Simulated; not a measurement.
# NH2 on a SiC sheet in every 18 sites: bands and core levels, part 3 of 3

Aim: core-level components, unfolded bands and work function of NH2 on a SiC sheet in every 18 sites.

DFT, PBE, plane-wave PAW, default files, scalar-relativistic.

So far, work function, upper face (eV): step 3 (relaxing the atoms) 3.48; step 4 (bands, DOS and potential) 3.50. Also gap on the path (eV): step 2 (the plain sheet) 2.55.

In doubt: the core-hole state may not be the lowest (step 5), which bears on core levels.

## 5. Core holes

XPS shifts tell sites apart. Each chosen atom gets a core hole in a self-consistent pass of its own.

input.yaml

```yaml
crystal:
  lattice:
    - [9.285, 0.0, 0.0]
    - [-4.6425, 8.0410458741, 0.0]
    - [0.0, 0.0, 16.3870309553]
  atoms:
    - { symbol: H, position: [0.439080067, 0.7240503096, 0.5855245762], spin: 0.3 }
    - { symbol: H, position: [0.6173112784, 0.7263236892, 0.58621139], spin: 0.3 }
    - { symbol: N_h, position: [0.5581303887, 0.7856700082, 0.5633997309], spin: 0.3 }
    - { symbol: C_h, position: [0.5572566073, 0.7821543588, 0.4718630132], spin: 0.3 }
    - { symbol: Si, position: [0.7806879207, 0.2285577441, 0.4254913922] }
    - { symbol: C, position: [0.8905406186, 0.1163229397, 0.4245610358] }
    - { symbol: C, position: [0.558022841, 0.4505386905, 0.4240973303] }
    - { symbol: Si, position: [0.1136935747, 0.5610936638, 0.4248443912] }
    - { symbol: C, position: [0.88984426, 0.7834963557, 0.4250361326] }
    - { symbol: Si, position: [0.1133328007, 0.8940284631, 0.4222284059] }
    - { symbol: C_h, position: [0.2263590883, 0.7835354126, 0.4248834367] }
    - { symbol: Si, position: [0.7762586325, 0.8935400417, 0.4273262994], spin: 0.3 }
    - { symbol: Si, position: [0.7802233496, 0.5610860464, 0.4249367522] }
    - { symbol: Si_h, position: [0.4498997584, 0.8937444004, 0.4273329182], spin: 0.3 }
    - { symbol: Si_h, position: [0.4486932375, 0.5644923498, 0.424898959], spin: 0.3 }
    - { symbol: C_h, position: [0.2245803741, 0.1164191507, 0.4207685415] }
    - { symbol: Si, position: [0.4470952885, 0.2276660326, 0.4217900122] }
    - { symbol: C, position: [0.225366119, 0.4505583211, 0.4240866791] }
    - { symbol: C, position: [0.558580629, 0.1164054018, 0.4244073767] }
    - { symbol: C, position: [0.8917369853, 0.4506225605, 0.4253952421] }
    - { symbol: Si_h, position: [0.1132962945, 0.2276472286, 0.4218693595] }
magnetization:
  spin_polarized: true
kpoints:
  mp_grid: { grid: [6, 6, 1] }
scf:
  occupations: { method: fermi_dirac, width: 0.03 }
  n_extra_bands: 16
hamiltonian:
  xc: pbe
  pseudopotentials: { kind: paw }
output:
  forces: true
  write_potential: true
  volumetric_format: []
  core_levels:
    shells: { C_h: "1s", Si_h: "2p", N_h: "1s" }
    counted_from: fermi_level
efield:
  axis: 3
  dipole_correction: true
```

Started as:

```
$ dft run input.yaml --threads 8 --pin off --max-ram 12288MiB --backend cpu --events-out ev --progress --plain --runs-dir out
```

The job ended after 24 min (8 threads of Arm Neoverse N1, shared host; peak memory 4.4 GiB).

Each level is the free energy with the hole less that without it. The input sends the electron to the Fermi level, but the cell has a gap, so it lands in the lowest empty state and these are excitation energies. The hole's nearest image is 9.3 Å away.

```
atom         region  shell  level (eV)  shift (eV)  potential at nucleus, shift (V)     j lines (eV)                                            doubts
  N3  1.0 Å from H2     1s      398.06           -                            +0.00                -  seeded moment not kept, stability check not made
  C4  2.1 Å from H2     1s      283.70       +1.39                            +1.70                -  seeded moment not kept, stability check not made
 C11  4.7 Å from H2     1s      282.27       -0.04                            +0.09                -  seeded moment not kept, stability check not made
Si14  3.7 Å from H2     2p       99.93       -0.47                            +0.21   100.34 / 99.72  seeded moment not kept, stability check not made
Si15  3.1 Å from H2     2p       99.85       -0.55                            +0.08   100.25 / 99.64  seeded moment not kept, stability check not made
 C16  5.6 Å from H2     1s      282.31       +0.00                            +0.00                -  seeded moment not kept, stability check not made
Si21  5.4 Å from H2     2p      100.40       +0.00                            +0.00  100.80 / 100.19  seeded moment not kept, stability check not made
```

Levels of p, d and f shells are means over their two j lines, weighted by degeneracy; the splitting comes from the atom's own solve. Shifts count from the last listed atom of each element. A higher potential at the nucleus binds core electrons more tightly, so that column is a rough initial-state shift.

The C 1s lines of the listed atoms alone (other atoms of the cell aren't counted), as Gaussians 0.5 eV wide, no depth weighting. The intensity by C 1s level; read off at these points:

```
C 1s level (eV)  intensity (%)
         281.20         2.1e-4
         281.40         0.0161
         281.60          0.525
         281.80           7.06
         282.00           39.4
         282.20           91.2
         282.29          100.0
         282.40           87.7
         282.60           35.0
         282.80           5.82
         283.00          0.622
         283.20           3.17
         283.40           18.6
         283.60           45.0
         283.70           50.2
         283.80           44.8
         284.00           18.4
         284.20           3.12
         284.40          0.218
         284.60        0.00632
```

The Si 2p lines of the listed atoms alone (other atoms of the cell aren't counted), as Gaussians 0.8 eV wide, no depth weighting. Table of intensity by Si 2p level; read off at these points:

```
Si 2p level (eV)  intensity (%)
           98.20        0.00577
           98.40         0.0613
           98.60          0.463
           98.80           2.49
           99.00           9.55
           99.20           26.3
           99.40           52.7
           99.60           79.4
           99.80           95.8
           99.97          100.0
          100.00           99.9
          100.20           94.0
          100.40           78.4
          100.60           56.8
          100.80           36.5
          101.00           21.0
          101.20           10.3
          101.40           3.99
          101.60           1.15
          101.80          0.239
          102.00         0.0356
          102.20        0.00374
```

The cell carries a net spin moment of 1.00 μB and an absolute one of 1.08 μB.

## 6. Density and potential on the grid

The density, the localisation function and the potential are written on the grid, to look at the bonding.

input.yaml

```yaml
crystal:
  lattice:
    - [9.285, 0.0, 0.0]
    - [-4.6425, 8.0410458741, 0.0]
    - [0.0, 0.0, 16.3870309553]
  atoms:
    - { symbol: H, position: [0.439080067, 0.7240503096, 0.5855245762], spin: 0.3 }
    - { symbol: H, position: [0.6173112784, 0.7263236892, 0.58621139], spin: 0.3 }
    - { symbol: "N", position: [0.5581303887, 0.7856700082, 0.5633997309], spin: 0.3 }
    - { symbol: C, position: [0.5572566073, 0.7821543588, 0.4718630132], spin: 0.3 }
    - { symbol: Si, position: [0.7806879207, 0.2285577441, 0.4254913922] }
    - { symbol: C, position: [0.8905406186, 0.1163229397, 0.4245610358] }
    - { symbol: C, position: [0.558022841, 0.4505386905, 0.4240973303] }
    - { symbol: Si, position: [0.1136935747, 0.5610936638, 0.4248443912] }
    - { symbol: C, position: [0.88984426, 0.7834963557, 0.4250361326] }
    - { symbol: Si, position: [0.1133328007, 0.8940284631, 0.4222284059] }
    - { symbol: C, position: [0.2263590883, 0.7835354126, 0.4248834367] }
    - { symbol: Si, position: [0.7762586325, 0.8935400417, 0.4273262994], spin: 0.3 }
    - { symbol: Si, position: [0.7802233496, 0.5610860464, 0.4249367522] }
    - { symbol: Si, position: [0.4498997584, 0.8937444004, 0.4273329182], spin: 0.3 }
    - { symbol: Si, position: [0.4486932375, 0.5644923498, 0.424898959], spin: 0.3 }
    - { symbol: C, position: [0.2245803741, 0.1164191507, 0.4207685415] }
    - { symbol: Si, position: [0.4470952885, 0.2276660326, 0.4217900122] }
    - { symbol: C, position: [0.225366119, 0.4505583211, 0.4240866791] }
    - { symbol: C, position: [0.558580629, 0.1164054018, 0.4244073767] }
    - { symbol: C, position: [0.8917369853, 0.4506225605, 0.4253952421] }
    - { symbol: Si, position: [0.1132962945, 0.2276472286, 0.4218693595] }
magnetization:
  spin_polarized: true
kpoints:
  mp_grid: { grid: [6, 6, 1] }
scf:
  occupations: { method: fermi_dirac, width: 0.03 }
  n_extra_bands: 16
hamiltonian:
  xc: pbe
  pseudopotentials: { kind: paw }
output:
  forces: true
  write_density: true
  write_potential: true
  elf: true
  volumetric_format: npy
efield:
  axis: 3
  dipole_correction: true
```

The job ended after 3.3 min (8 threads; peak memory 4.1 GiB; 25 min of CPU time).

Spin density in the ca plane at fractional y = 0.782, with atoms of N and C within 0.2 Å of it.

Ten even steps from '0' (-0.01 e/Å³) to '9' (0.15 e/Å³), each cell a mean:
```
00000000000000000000000000000000000000000000
00000000000000000000000000000000000000000000
00000000000000000000000000000000000000000000
00000000000000000000000000000000000000000000
00000000000000000000000000000000000000000000
00000000000000011100000000000000000000000000
00000000000000112210000000000000000000000000
00000000000000122210000000000000000000000000
00000000000001122200110000000000000000000000
00000000000001122100200351100000000000000000
00000000000001122101200692210000000000000000
00000000000001122100100231100000000000000000
00000000000000122210110000000000000000000000
00000000000000122210000000000000000000000000
00000000000000011100000000000000000000000000
00000000000000000000000000000000000000000000
00000000000000000000000000000000000000000000
00000000000000000000000000000000000000000000
00000000000000000000000000000000000000000000
00000000000000000000000000000000000000000000
00000000000000000000000000000000000000000000
00000000000000000000000000000000000000000000
00000000000000000000000000000000000000000000
00000000000000000000000000000000000000000000
```
Columns run along c (16.4 Å), rows up along a (9.3 Å). Atoms in or near the plane, at fractional coordinates: N at (0.56, 0.56), C at (0.47, 0.56), C at (0.43, 0.89), C at (0.42, 0.23).

ELF of down spins in the ca plane at fractional y = 0.782, with atoms of N and C within 0.2 Å of it. It is the smooth field of the valence electrons, not physical close to the nuclei.

Values, 13 rows by 16 columns, each cell a mean:
```
0.00 0.00 0.00 0.00 0.06 0.45 0.73 0.71 0.33 0.03 0.00 0.00 0.00 0.00 0.00 0.00
0.00 0.00 0.00 0.00 0.09 0.50 0.51 0.62 0.42 0.03 0.00 0.00 0.00 0.00 0.00 0.00
0.00 0.00 0.00 0.00 0.07 0.46 0.79 0.69 0.20 0.02 0.01 0.00 0.00 0.00 0.00 0.00
0.00 0.00 0.00 0.00 0.03 0.24 0.46 0.43 0.09 0.47 0.16 0.00 0.00 0.00 0.00 0.00
0.00 0.00 0.00 0.00 0.01 0.06 0.45 0.78 0.42 0.84 0.25 0.00 0.00 0.00 0.00 0.00
0.00 0.00 0.00 0.00 0.00 0.02 0.32 0.36 0.65 0.52 0.18 0.00 0.00 0.00 0.00 0.00
0.00 0.00 0.00 0.00 0.00 0.04 0.44 0.74 0.52 0.79 0.22 0.00 0.00 0.00 0.00 0.00
0.00 0.00 0.00 0.00 0.02 0.18 0.42 0.51 0.14 0.62 0.19 0.00 0.00 0.00 0.00 0.00
0.00 0.00 0.00 0.00 0.06 0.42 0.75 0.61 0.14 0.06 0.03 0.00 0.00 0.00 0.00 0.00
0.00 0.00 0.00 0.00 0.09 0.50 0.58 0.66 0.39 0.02 0.00 0.00 0.00 0.00 0.00 0.00
0.00 0.00 0.00 0.00 0.07 0.48 0.65 0.68 0.37 0.04 0.00 0.00 0.00 0.00 0.00 0.00
0.00 0.00 0.00 0.00 0.03 0.29 0.63 0.56 0.17 0.01 0.00 0.00 0.00 0.00 0.00 0.00
0.00 0.00 0.00 0.00 0.02 0.24 0.53 0.47 0.13 0.01 0.00 0.00 0.00 0.00 0.00 0.00
```
Columns run along c (16.4 Å), rows up along a (9.3 Å). Atoms in or near the plane, at fractional coordinates: N at (0.56, 0.56), C at (0.47, 0.56), C at (0.43, 0.89), C at (0.42, 0.23).

ELF in the ca plane at fractional y = 0.782, with atoms of N and C within 0.2 Å of it. It is the smooth field of the valence electrons, not physical close to the nuclei.

Ten even steps from '0' (0.00) to '9' (0.88), each cell a mean:
```
00000000000001357999875210000000000000000000
00000000000001468855886310000000000000000000
00000000000001468622786410000000000000000000
00000000000001357867886310000000000000000000
00000000000001257899874100000000000000000000
00000000000001246776541000110000000000000000
00000000000012345544431014652000000000000000
00000000000123455557872149973000000000000000
00000000001234554469985479973000000000000000
00000000012345542257647856862000000000000000
00000000112345542246218933752000000000000000
00000000011345543358767767862000000000000000
00000000001234554469984369973000000000000000
00000000000112455556762048973000000000000000
00000000000001345544431013541000000000000000
00000000000001246887642000000000000000000000
00000000000001257899875200000000000000000000
00000000000001367755886310000000000000000000
00000000000001468722786420000000000000000000
00000000000001368877876310000000000000000000
00000000000001257899874210000000000000000000
00000000000000135666642100000000000000000000
00000000000000123433432100000000000000000000
00000000000000136777753100000000000000000000
```
Columns run along c (16.4 Å), rows up along a (9.3 Å). Atoms in or near the plane, at fractional coordinates: N at (0.56, 0.56), C at (0.47, 0.56), C at (0.43, 0.89), C at (0.42, 0.23).

## 7. Constant-energy maps

Analysers record intensity over the zone at fixed energy, so the same weights are taken on a square grid of wave vectors.

Changes to input.yaml since step 6:

```diff
@@ -33,3 +33,3 @@
   occupations: { method: fermi_dirac, width: 0.03 }
-  n_extra_bands: 16
+  n_extra_bands: 25
 hamiltonian:
@@ -39,6 +39,17 @@
   forces: true
-  write_density: true
   write_potential: true
-  elf: true
-  volumetric_format: npy
+  volumetric_format: []
+  eigenstates:
+    kpoints:
+      - [-0.1471759, 0.2140789, 0.0]
+      - [0.1212209, 0.0798805, 0.0]
+      - [0.389618, -0.0543179, 0.0]
+      - [-0.3419849, -0.1885166, 0.0]
+      - [-0.0735881, -0.322715, 0.0]
+      - [0.194809, -0.4569134, 0.0]
+      # [... 137 more points ...]
+      - [-0.2683971, 0.1341984, 0.0]
+      - [0.0, 0.0, 0.0]
+    e_range: [-3.0, 1.5]
+    unfold: { supercell_matrix: [[3, 0, 0], [0, 3, 0], [0, 0, 1]] }
 efield:
```

Wall time 23 min (8 threads); peak memory 10 GiB; 3 h of CPU time.

A(k, E = +0.00 eV), total over kx and ky. Zero: Fermi level; centre [0, 0, 0]; axes [1, 0, 0], [0, 1, 0].

Values in eV⁻¹, 12 rows by 16 columns, each cell a mean:
```
0.033 0.046 0.081 0.124 0.135 0.093 0.076 0.072 0.072 0.076 0.093 0.135 0.124 0.081 0.046 0.033
0.032 0.042 0.067 0.136 0.185 0.136 0.114 0.107 0.107 0.113 0.135 0.185 0.136 0.067 0.042 0.032
0.034 0.049 0.086 0.121 0.122 0.082 0.067 0.063 0.063 0.067 0.082 0.122 0.121 0.086 0.049 0.034
0.045 0.073 0.106 0.099 0.065 0.043 0.036 0.039 0.039 0.036 0.043 0.065 0.099 0.106 0.073 0.045
0.070 0.105 0.104 0.076 0.056 0.034 0.031 0.031 0.031 0.031 0.034 0.056 0.075 0.104 0.105 0.070
0.146 0.165 0.104 0.053 0.035 0.031 0.034 0.047 0.047 0.034 0.031 0.034 0.053 0.104 0.165 0.146
0.146 0.165 0.104 0.053 0.034 0.031 0.034 0.047 0.047 0.034 0.031 0.035 0.053 0.104 0.165 0.146
0.070 0.105 0.104 0.075 0.056 0.034 0.031 0.031 0.031 0.031 0.034 0.056 0.076 0.104 0.105 0.070
0.045 0.073 0.106 0.099 0.065 0.043 0.036 0.039 0.039 0.036 0.043 0.065 0.099 0.106 0.073 0.045
0.034 0.049 0.086 0.121 0.122 0.082 0.067 0.063 0.063 0.067 0.082 0.122 0.121 0.086 0.049 0.034
0.032 0.042 0.067 0.136 0.185 0.135 0.113 0.107 0.107 0.114 0.136 0.185 0.136 0.067 0.042 0.032
0.033 0.046 0.081 0.124 0.135 0.093 0.076 0.072 0.072 0.076 0.093 0.135 0.124 0.081 0.046 0.033
```
Columns: kx (Å⁻¹) from -1.45 to 1.45; rows upwards: ky (Å⁻¹) from -1.45 to 1.45.

A(k, E = -0.50 eV), total over kx and ky. Zero: Fermi level; centre [0, 0, 0]; axes [1, 0, 0], [0, 1, 0].

Ten even steps from '_' (0.011 eV⁻¹) to '@' (0.145 eV⁻¹):
```
____++##@@++==::__::==++@@##++____
..::--##==++@@++##++@@++==##--::..
..::::##==++@@++%%++@@++==##::::..
____++##@@++++::..::++++@@##++____
____++++##::..______..::##++++____
::--%%**..__::......::__..**%%--::
==%%++--____..__::__..____--++%%==
++**@@--....::......::....==@@**++
====++..::......__......::..++====
++**@@==....::......::....--@@**++
==%%++--____..__::__..____--++%%==
::--%%**..__::......::__..**%%--::
____++++##::..______..::##++++____
____++##@@++++::..::++++@@##++____
..::::##==++@@++%%++@@++==##::::..
..::--##==++@@++##++@@++==##--::..
____++##@@++==::__::==++@@##++____
```
Columns: kx (Å⁻¹) from -1.45 to 1.45; rows upwards: ky (Å⁻¹) from -1.45 to 1.45.

Levels are drawn here with a half width of 0.05 eV, so heights of A(k,E) don't compare between steps with other widths.

In the map at +0.00 eV the intensity peaks 1.27 Å⁻¹ from the map's centre (the map runs past the first zone), and 49 % of the points pass 30 % of that peak; the grid step of 0.18 Å⁻¹ is coarse against sharp contours.

## 8. Outcome

| Item | Value |
| --- | --- |
| work function | 3.50 eV (other face 3.80 eV) |
| C core shifts among the listed atoms, from the last listed one | -0.04 to +1.39 eV |
| Si core shifts among the listed atoms, from the last listed one | -0.55 to +0.00 eV |

**Reading.** The Fermi level of NH2 on a SiC sheet in every 18 sites lies 3.50 eV (other face 3.80 eV) below the vacuum. Core shifts: C -0.04 to +1.39 eV; Si -0.55 to +0.00 eV. Among the sites run, the most bound C 1s level is that of C4 (2.1 Å from H2), bonded to 3 Si and 1 N; the least bound, 1.43 eV shallower, that of C11 (4.7 Å from H2), bonded to 3 Si. Among the sites run, the most bound Si 2p level is that of Si21 (5.4 Å from H2), bonded to 3 C; the least bound, 0.55 eV shallower, that of Si15 (3.1 Å from H2), bonded to 3 C. At 21.2 eV the valence spectrum has its highest listed peaks within 10.8 eV at 2.2 eV (C 2p), 4.0 eV (C 2p) and 8.5 eV (C 2p). At 1486.7 eV the valence spectrum has its highest listed peaks within 13 eV at 4.8 eV (mixed, Si 3s leading), 8.6 eV (Si 3s) and 12.6 eV (C 2s). The shell named is the one with most of the intensity, cross sections included, not always the one with most states there. The state is magnetic, reached from one typed start; no other magnetic start was tried. Runs of this task that aren't shown: a run on the same cell and settings as one shown.

[Logs are printed without paths, hosts, clocks, repeated set-up lines and the standing remarks that a program may print on its own settings, such as how far it seeks lower states.]

[Hosts, paths, dates, database ids (printed as entryN), source tags and the programs' standing remarks are cut or masked in the printed files.]

[Maps of the electrostatic potential energy from the program leave out the sawtooth potential of an applied field or a dipole correction, so their vacuum need not be flat; work functions include it.]
